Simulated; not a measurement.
# Simulated STM of OH on Pd(100), top site, part 2 of 3

Wanted: filled- and empty-state images of OH on Pd(100), top site.

Plane-wave DFT, PBE-D3(BJ), built-in PAW (the session's first sound run).

So far, work function, upper face (eV): step 2 (relaxing the slab) 4.94.

## (3) Band densities for the images

This step: plane-wave DFT, PBE-D3(BJ), built-in PAW; Tersoff-Hamann images.

In the Tersoff-Hamann model the current follows the density of the states between the Fermi level and the bias, at the tip's place. That density is a faint tail, so the mesh is dense, empty bands are added and converged tightly, and narrow windows give the spectrum.

Input file input.yaml:

```yaml
crystal:
  lattice:
    - [8.2519361364, 0.0, 0.0]
    - [0.0, 8.2519361364, 0.0]
    - [0.0, 0.0, 23.76907]
  atoms:
    - { symbol: Pd, position: [0.0, 0.0, 0.3576075968] }
    - { symbol: Pd, position: [0.0, 0.33333333, 0.3576075968] }
    - { symbol: Pd, position: [0.0, 0.66666667, 0.3576075968] }
    - { symbol: Pd, position: [0.33333333, 0.0, 0.3576075968] }
    - { symbol: Pd, position: [0.33333333, 0.33333333, 0.3576075968] }
    - { symbol: Pd, position: [0.33333333, 0.66666667, 0.3576075968] }
    - { symbol: Pd, position: [0.66666667, 0.0, 0.3576075968] }
    - { symbol: Pd, position: [0.66666667, 0.33333333, 0.3576075968] }
    - { symbol: Pd, position: [0.66666667, 0.66666667, 0.3576075968] }
    - { symbol: Pd, position: [0.1660245293, 0.1660245293, 0.4399390014] }
    - { symbol: Pd, position: [0.1665305182, 0.5, 0.4393867867] }
    - { symbol: Pd, position: [0.1660245293, 0.8339754707, 0.4399390014] }
    - { symbol: Pd, position: [0.5, 0.1665305182, 0.4393867867] }
    - { symbol: Pd, position: [0.5, 0.5, 0.4392351679] }
    - { symbol: Pd, position: [0.5, 0.8334694818, 0.4393867867] }
    - { symbol: Pd, position: [0.8339754707, 0.1660245293, 0.4399390014] }
    - { symbol: Pd, position: [0.8334694818, 0.5, 0.4393867867] }
    - { symbol: Pd, position: [0.8339754707, 0.8339754707, 0.4399390014] }
    - { symbol: Pd, position: [0.0, 0.0, 0.5231973648] }
    - { symbol: Pd, position: [0.0, 0.3355538731, 0.521850665] }
    - { symbol: Pd, position: [0.0, 0.6644461269, 0.521850665] }
    - { symbol: Pd, position: [0.3355538731, 0.0, 0.521850665] }
    - { symbol: Pd, position: [0.3340198581, 0.3340198581, 0.5215022082] }
    - { symbol: Pd, position: [0.3340198581, 0.6659801419, 0.5215022082] }
    - { symbol: Pd, position: [0.6644461269, 0.0, 0.521850665] }
    - { symbol: Pd, position: [0.6659801419, 0.3340198581, 0.5215022082] }
    - { symbol: Pd, position: [0.6659801419, 0.6659801419, 0.5215022082] }
    - { symbol: O, position: [0.0, 0.0, 0.605408401] }
    - { symbol: H, position: [0.0, 0.0, 0.6459851678] }
kpoints:
  mp_grid: { grid: [8, 8, 1] }
hamiltonian:
  xc: pbe
  dispersion: d3bj
scf:
  occupations: { method: fermi_dirac, width: 0.05 }
  convergence: { dr2_threshold: 1.0e-09 }
  n_extra_bands: 52
efield:
  axis: 3
  dipole_correction: true
  ramp_position: 0.97
  ramp_width: 0.06
output:
  band_densities:
    - { e_range: [-0.3, 0] }
    - { e_range: [-1.0, 0] }
    - { e_range: [-2.0, 0] }
    - { e_range: [0, 0.3] }
    - { e_range: [0, 1.0] }
    - { e_range: [0, 2.0] }
    - { e_range: [-2.0, -1.8] }
    - { e_range: [-1.8, -1.6] }
    - { e_range: [-1.6, -1.4] }
    - { e_range: [-1.4, -1.2] }
    - { e_range: [-1.2, -1.0] }
    - { e_range: [-1.0, -0.8] }
    - { e_range: [-0.8, -0.6] }
    - { e_range: [-0.6, -0.4] }
    - { e_range: [-0.4, -0.2] }
    - { e_range: [-0.2, 0.0] }
    - { e_range: [0.0, 0.2] }
    - { e_range: [0.2, 0.4] }
    - { e_range: [0.4, 0.6] }
    - { e_range: [0.6, 0.8] }
    - { e_range: [0.8, 1.0] }
    - { e_range: [1.0, 1.2] }
    - { e_range: [1.2, 1.4] }
    - { e_range: [1.4, 1.6] }
    - { e_range: [1.6, 1.8] }
    - { e_range: [1.8, 2.0] }
  band_residual_tolerance: 0.0001
  dos: { projected: true, e_range: [-5, 4] }
  write_potential: true
  write_density: true
  volumetric_format: npy
basis:
  ecutwfc: "600 eV"
```

Started as:

```sh
dft run input.yaml --threads 4 --pin off --max-ram 12288MiB --backend cpu --events-out ev --progress --plain --runs-dir out
```

Numbers of over 12 decimals in the logs are rounded to 6 here.

The program printed:

```text
[...]
Crystal: 29 atoms, lattice volume = 1618.542 Å³
Basis set: ecut = 600 eV, 54027 PW (Γ)
Bands: 299, of which v1, the nominal top of the filled ones, is band 247 counted from 1 (246 counted from 0)
Symmetry: 8 space group operations
[...]
k-points: 15 of 64
[...]
SCF iter   1: F=—  HF=-188847.511019 eV  |F-HF|=—  |Δ(HF+E_count)|=         —  Δρ=6.88e-3  dr2=1.95e0  ethr=1.77e-3  p=0.072 e·Å  D=8.02e-3 V/Å  ΔV_dip=-0.19 eV  dr2_dipole=1.70e-1  V_vac-E_F(+/−)=4.75/4.94 eV  ⟨swp⟩=7.2  Hψ=19625  notcnv=0  defer=340
[...]
SCF iter  17: F=-188847.405674 eV  HF=-188847.405674 eV  |F-HF|=1.92e-9  |Δ(HF+E_count)|=   1.11e-9  Δρ=1.63e-7  dr2=8.32e-10  ethr=1.00e-12  p=0.047 e·Å  D=5.30e-3 V/Å  ΔV_dip=-0.13 eV  dr2_dipole=1.69e-12  V_vac-E_F(+/−)=4.97/5.09 eV  ⟨swp⟩=39.7  Hψ=25071  notcnv=0
SCF 1 converged in 17 iterations: F = -188847.405674 eV  dr2 = 8.32e-10
[...]
SCF converged after 17 iterations
Free energy (F): -188847.405674 eV
[...]
Internal energy: -188846.848011 eV  (E = F + TS)
E sigma→0 (E₀):  -188847.126842 eV
Entropy (-TS):   -0.557663 eV (-19.230 meV/atom)
Fermi energy:    1.132797 eV
Dipole field:    D = 0.005301 V/Å  (p = 0.047411 e·Å, saw-weighted, corrected)
Work function:   Φ+ = 4.9676 eV   Φ− = 5.0936 eV
[...]
--- Band table (eV; the first three rows and the last of 15) ---
  k-point 0: bands = [... 243 lower, 1.0703, 1.0857, 1.0857, 1.0948, 1.0967, 1.0967, 1.1063, 1.1512, ... 48 higher]
  k-point 1: bands = [... 243 lower, 1.0538, 1.0591, 1.0844, 1.1170, 1.1248, 1.1371, 1.1524, 1.1622, ... 48 higher]
  k-point 2: bands = [... 243 lower, 1.0292, 1.0531, 1.0552, 1.0766, 1.0802, 1.1026, 1.2125, 1.2312, ... 48 higher]
  k-point 14: bands = [... 243 lower, 1.1234, 1.1437, 1.1521, 1.1521, 1.1848, 1.3347, 1.4287, 1.4287, ... 48 higher]
--- Band densities, each state counted as filled ---
  window                                       electrons  max residual (eV)  cut levels
  e_range: [-0.3, 0]                           24.468750             2.4e-6           0
  e_range: [-1, 0]                             68.968750             2.4e-6           0
  e_range: [-2, 0]                            128.968750             2.4e-6           0
  e_range: [0, 0.3]                            11.593750             3.0e-6           0
  e_range: [0, 1]                              17.968750             4.6e-5           0
  e_range: [0, 2]                              25.968750             4.6e-5           0
  e_range: [-2, -1.8]                           8.500000             1.2e-6           0
  e_range: [-1.8, -1.6]                        12.968750             1.2e-6           0
  e_range: [-1.6, -1.4]                        11.125000             1.2e-6           0
  e_range: [-1.4, -1.2]                        11.156250             1.2e-6           0
  e_range: [-1.2, -1]                          16.250000             1.2e-6           0
  e_range: [-1, -0.8]                          14.718750             1.2e-6           0
  e_range: [-0.8, -0.6]                        15.250000             1.3e-6           0
  e_range: [-0.6, -0.4]                         9.000000             1.4e-6           0
  e_range: [-0.4, -0.2]                        12.781250             1.5e-6           0
  e_range: [-0.2, 0]                           17.218750             2.4e-6           0
  e_range: [0, 0.2]                             9.343750             2.9e-6           0
  e_range: [0.2, 0.4]                           3.468750             3.0e-6           0
  e_range: [0.4, 0.6]                           2.281250             4.6e-5           0
  e_range: [0.6, 0.8]                           1.218750             2.9e-5           0
  e_range: [0.8, 1]                             1.656250             3.3e-5           0
  e_range: [1, 1.2]                             1.625000             2.9e-5           0
  e_range: [1.2, 1.4]                           1.500000             3.1e-5           0
  e_range: [1.4, 1.6]                           1.562500             3.4e-5           0
  e_range: [1.6, 1.8]                           1.625000             2.3e-5           0
  e_range: [1.8, 2]                             1.687500             2.3e-5           0
```

Run time: 16 min. Hardware: 4 threads of Arm Neoverse V2, shared host; peak memory 9.1 GiB.

Reading the cycles: dr2 is the Hartree energy of the density residual (eV), the measure of convergence; HF is the Harris–Foulkes estimate of the energy, which meets the free energy F at convergence.

This step gave:

| Property | Result |
| --- | --- |
| energy at zero smearing | -188847.1268 eV |
| work function, upper face | 4.968 eV |
| work function, lower face | 5.094 eV |
| dipole along the normal | 0.04741 e·Å |
| decay constant at -0.3 V | 1.280 Å⁻¹ |
| decay constant at -1 V | 1.312 Å⁻¹ |
| decay constant at -2 V | 1.331 Å⁻¹ |
| decay constant at +0.3 V | 1.236 Å⁻¹ |
| decay constant at +1 V | 1.192 Å⁻¹ |
| decay constant at +2 V | 1.030 Å⁻¹ |
| step between the vacuum levels | -0.1260 eV |

Tip height over the top atom over a1 and a2. Constant current at the density 1.156e-07 e/Å^3, sample bias +0.3 V.

Ten even steps from '_' (2.63 Å) to '@' (4.22 Å):
```
@@@@@@@@%%##**++--::..........::--++**##%%@@@@@@
@@@@@@%%%%##**++--::..........::--++**##%%%%@@@@
@@@@%%%%##**++==--::....__....::--==++**##%%%%@@
%%%%%%####**++--::....______....::--++**####%%%%
######****++==--::..__________..::--==++****####
******++++==--::..______________..::--==++++****
++++++==----::..__________________..::----==++++
==------::::..______________________..::::------
::::::::....__________________________....::::::
..........______________________________........
........__________________________________......
......______________________________________....
........__________________________________......
..........______________________________........
::::::::....__________________________....::::::
==------::::..______________________..::::------
++++++==----::..__________________..::----==++++
******++++==--::..______________..::--==++++****
######****++==--::..__________..::--==++****####
%%%%%%####**++--::....______....::--++**####%%%%
@@@@%%%%##**++==--::....__....::--==++**##%%%%@@
@@@@@@%%%%##**++--::..........::--++**##%%%%@@@@
@@@@@@@@%%##**++--::..........::--++**##%%@@@@@@
@@@@@@@@%%##**++==::..........::==++**##%%@@@@@@
```
Columns: a1 from 0 to 0.958; rows upwards: a2 from 0 to 0.958.

Tip height over the top atom over a1 and a2. Constant current at the density 6.127e-08 e/Å^3, sample bias -0.3 V.

Ten even steps from '0' (3.07 Å) to '9' (4.02 Å):
```
999887643211011234678899
999877543210001234577899
988876543110001134567888
887765432100000123456778
777654321100000112345677
665543321000000012334556
544432210000000001223444
333321100000000000112333
222111000000000000011122
111100000000000000000111
110000000000000000000001
000000000000000000000000
110000000000000000000001
111100000000000000000111
222111000000000000011122
333321100000000000112333
544432210000000001223444
665543321000000012334556
777654321100000112345677
887765432100000123456778
988876543110001134567888
999877543210001234577899
999887643211011234678899
999987653211011235678999
```
Columns: a1 from 0 to 0.958; rows upwards: a2 from 0 to 0.958.

Tip height over the top atom over a1 and a2. Constant current at the density 1.412e-07 e/Å^3, sample bias -1 V.

Ten even steps from '_' (3.07 Å) to '@' (4.01 Å):
```
@@@@@@%%%%##**++--::..______..::--++**##%%%%@@@@
@@@@@@%%####**==--::..______..::--==**####%%@@@@
@@%%%%%%##**++==--....______....--==++**##%%%%%%
%%%%####**++==--::..__________..::--==++**####%%
######**++++==--::..__________..::--==++++**####
******++====--::..______________..::--====++****
++++====----::....______________....::----====++
--------::::....__________________....::::------
::::::......__________________________......::::
........__________________________________......
________________________________________________
________________________________________________
________________________________________________
........__________________________________......
::::::......__________________________......::::
--------::::....__________________....::::------
++++====----::....______________....::----====++
******++====--::..______________..::--====++****
######**++++==--::..__________..::--==++++**####
%%%%####**++==--::..__________..::--==++**####%%
@@%%%%%%##**++==--....______....--==++**##%%%%%%
@@@@@@%%####**==--::..______..::--==**####%%@@@@
@@@@@@%%%%##**++--::..______..::--++**##%%%%@@@@
@@@@@@@@%%##**++--::..______..::--++**##%%@@@@@@
```
Columns: a1 from 0 to 0.958; rows upwards: a2 from 0 to 0.958.

Tip height over the top atom over a1 and a2. Constant current at the density 1.912e-07 e/Å^3, sample bias -2 V.

Ten even steps from '0' (3.08 Å) to '9' (4.00 Å):
```
999887643210001234678899
999877543210001234577899
988876543110001134567888
887765432100000123456778
777654432100000123445677
665544321000000012344556
544433211000000011233444
333322110000000001122333
222111000000000000011122
111100000000000000000111
000000000000000000000000
000000000000000000000000
000000000000000000000000
111100000000000000000111
222111000000000000011122
333322110000000001122333
544433211000000011233444
665544321000000012344556
777654432100000123445677
887765432100000123456778
988876543110001134567888
999877543210001234577899
999887643210001234678899
999987653210001235678999
```
Columns: a1 from 0 to 0.958; rows upwards: a2 from 0 to 0.958.

Density over a1 and a2. Constant height 3.5 Å over the top atom, sample bias -2 V.

Values in units of 1e-7 e/Å³, 12 rows by 16 columns, each cell a mean:
```
7.6 7.0 5.5 4.1 2.5 1.7 1.1 0.8 0.8 0.9 1.3 1.9 3.1 4.4 6.2 7.2
5.7 5.2 4.1 3.1 2.0 1.4 1.0 0.8 0.7 0.8 1.1 1.5 2.4 3.4 4.6 5.4
3.4 3.2 2.6 2.0 1.4 1.1 0.8 0.7 0.7 0.7 0.9 1.2 1.7 2.2 2.9 3.3
1.9 1.8 1.5 1.3 1.0 0.9 0.7 0.7 0.7 0.7 0.8 0.9 1.1 1.3 1.6 1.8
1.1 1.0 0.9 0.9 0.8 0.7 0.7 0.7 0.7 0.7 0.7 0.7 0.8 0.9 1.0 1.0
0.8 0.8 0.7 0.7 0.7 0.7 0.7 0.7 0.6 0.7 0.7 0.7 0.7 0.7 0.8 0.8
0.9 0.9 0.8 0.8 0.7 0.7 0.7 0.7 0.7 0.7 0.7 0.7 0.7 0.8 0.8 0.9
1.4 1.3 1.2 1.0 0.9 0.8 0.7 0.7 0.7 0.7 0.7 0.8 0.9 1.1 1.2 1.3
2.5 2.4 2.0 1.6 1.2 1.0 0.8 0.7 0.7 0.7 0.8 1.0 1.3 1.7 2.2 2.4
4.5 4.2 3.4 2.6 1.7 1.2 0.9 0.8 0.7 0.8 1.0 1.3 2.0 2.8 3.7 4.3
6.7 6.2 4.9 3.7 2.3 1.6 1.0 0.8 0.8 0.9 1.2 1.7 2.8 4.0 5.5 6.4
8.1 7.4 5.8 4.3 2.7 1.8 1.1 0.9 0.8 0.9 1.3 2.0 3.3 4.7 6.5 7.7
```
Columns: a1 from 0 to 0.958; rows upwards: a2 from 0 to 0.958.

Local density of states 4 A over the top atom against energy, zero at the Fermi level; values in e/(Å³ eV):

```csv
energy (eV),mean over the cell,over H (atom 29),over O (atom 28)
-1.90,3.7e-9,1.9e-8,1.9e-8
-1.70,4.5e-9,2.3e-8,2.3e-8
-1.50,8.3e-9,2.3e-8,2.3e-8
-1.30,2.5e-8,8.3e-8,8.3e-8
-1.10,2.1e-8,1.0e-7,1.0e-7
-0.90,2.4e-8,1.3e-7,1.3e-7
-0.70,4.2e-8,1.4e-7,1.4e-7
-0.50,2.2e-8,6.8e-8,6.8e-8
-0.30,4.0e-8,1.2e-7,1.2e-7
-0.10,6.1e-8,2.5e-7,2.5e-7
0.10,1.1e-7,6.9e-7,6.9e-7
0.30,7.7e-8,4.8e-7,4.8e-7
0.50,6.4e-8,3.8e-7,3.8e-7
0.70,7.4e-8,3.4e-7,3.4e-7
0.90,1.0e-7,4.3e-7,4.3e-7
1.10,4.7e-7,1.3e-6,1.3e-6
1.30,5.4e-7,1.3e-6,1.3e-6
1.50,2.8e-7,8.5e-7,8.5e-7
1.70,5.4e-7,1.2e-6,1.2e-6
1.90,5.9e-7,1.4e-6,1.4e-6
```

States from 0 to 2 eV. Table of planar mean of the window's density by height over the top atom:

```csv
height over the top atom (Å),planar mean of the window's density (e/Å³)
1.50,1.1e-4
1.75,6.4e-5
2.00,3.8e-5
2.25,2.2e-5
2.50,1.3e-5
2.75,7.7e-6
3.00,4.6e-6
3.25,2.7e-6
3.50,1.6e-6
3.75,9.6e-7
4.00,5.7e-7
4.25,3.4e-7
4.50,2.0e-7
4.75,1.2e-7
5.00,7.5e-8
5.25,4.6e-8
5.50,2.8e-8
5.75,1.8e-8
6.00,1.1e-8
6.25,7.6e-9
6.50,5.4e-9
6.75,4.2e-9
```

Projected DOS per atom over height of the atomic layer and energy from the Fermi level. Layers: Pd9 Pd9 Pd9 O H from below.

Values in states/eV, 22 rows by 5 columns, each cell a mean:
```
0.01 0.02 0.01 0.03 0.09
0.01 0.02 0.01 0.03 0.07
0.01 0.02 0.01 0.03 0.05
0.02 0.03 0.02 0.03 0.04
0.03 0.03 0.03 0.04 0.04
0.03 0.04 0.04 0.05 0.03
0.03 0.04 0.04 0.07 0.04
0.06 0.08 0.07 0.10 0.03
0.28 0.15 0.29 0.13 0.02
1.70 1.83 1.71 0.81 0.03
1.96 2.38 2.13 1.09 0.01
2.65 2.21 2.48 1.44 0.01
2.98 1.35 2.91 0.89 0.01
2.55 1.30 2.45 0.95 0.01
2.19 1.20 1.87 0.84 0.00
2.60 2.30 2.57 1.10 0.01
2.03 1.40 2.12 1.01 0.00
1.42 1.72 1.44 1.16 0.00
1.20 1.81 1.25 0.39 0.00
1.36 2.93 1.44 0.19 0.01
1.11 3.02 1.22 0.15 0.01
0.19 0.51 0.20 0.03 0.01
```
Columns: height of the atomic layer (Å) from 8.5 to 15.4 (not evenly spaced); rows upwards: energy from the Fermi level (eV) from -4.97 to 3.92.

Band density in the ca plane at fractional y = 0.000, with atoms of Pd and O and H within 0.2 Å of it.

Ten steps, logarithmic in the rise over the least value, from '0' (0.00 Å⁻³) to '9' (0.65 Å⁻³), each cell a mean:
```
13689985100025999733785210000000000000000000
12467763000014777622564210000000000000000000
11233321011002333310232100000000000000000000
01111110011100111110011000000000000000000000
11234431001001344321000000000000000000000000
12467763100014777642100000000000000000000000
13589985100026899752100000000000000000000000
13589985100026999752100000000000000000000000
12567863100025788642100000000000000000000000
11334431001002444421000000000000000000000000
01111110010000111111000000000000000000000000
01222220011001232221000000000000000000000000
12456652000014666532100000000000000000000000
13578974100026898742100000000000000000000000
13589985100026999752100000000000000000000000
13578874100025888742100000000000000000000000
12356542000003555531000000000000000000000000
01222210011100222210000000000000000000000000
01222210011101222100121100000000000000000000
12355542001003555411443200000000000000000000
13578874100025888733785210000000000000000000
23689985200025899732784210000000000000000000
```
Columns run along c (16.0 Å, from fractional 0.29 to 0.96 of the cell), rows up along a (8.3 Å). Atoms in or near the plane, at fractional coordinates: Pd at (0.36, 0.00), Pd at (0.36, 0.33), Pd at (0.36, 0.67), Pd at (0.52, 0.00), Pd at (0.52, 0.34), Pd at (0.52, 0.66), O at (0.61, 0.00), H at (0.65, 0.00).

(Part 2 of 3 ends here.)

[Logs are printed without paths, hosts, clocks, repeated set-up lines and the standing remarks that a program may print on its own settings, such as how far it seeks lower states.]

[Hosts, paths, dates, database ids (printed as entryN), source tags and the programs' standing remarks are cut or masked in the printed files.]
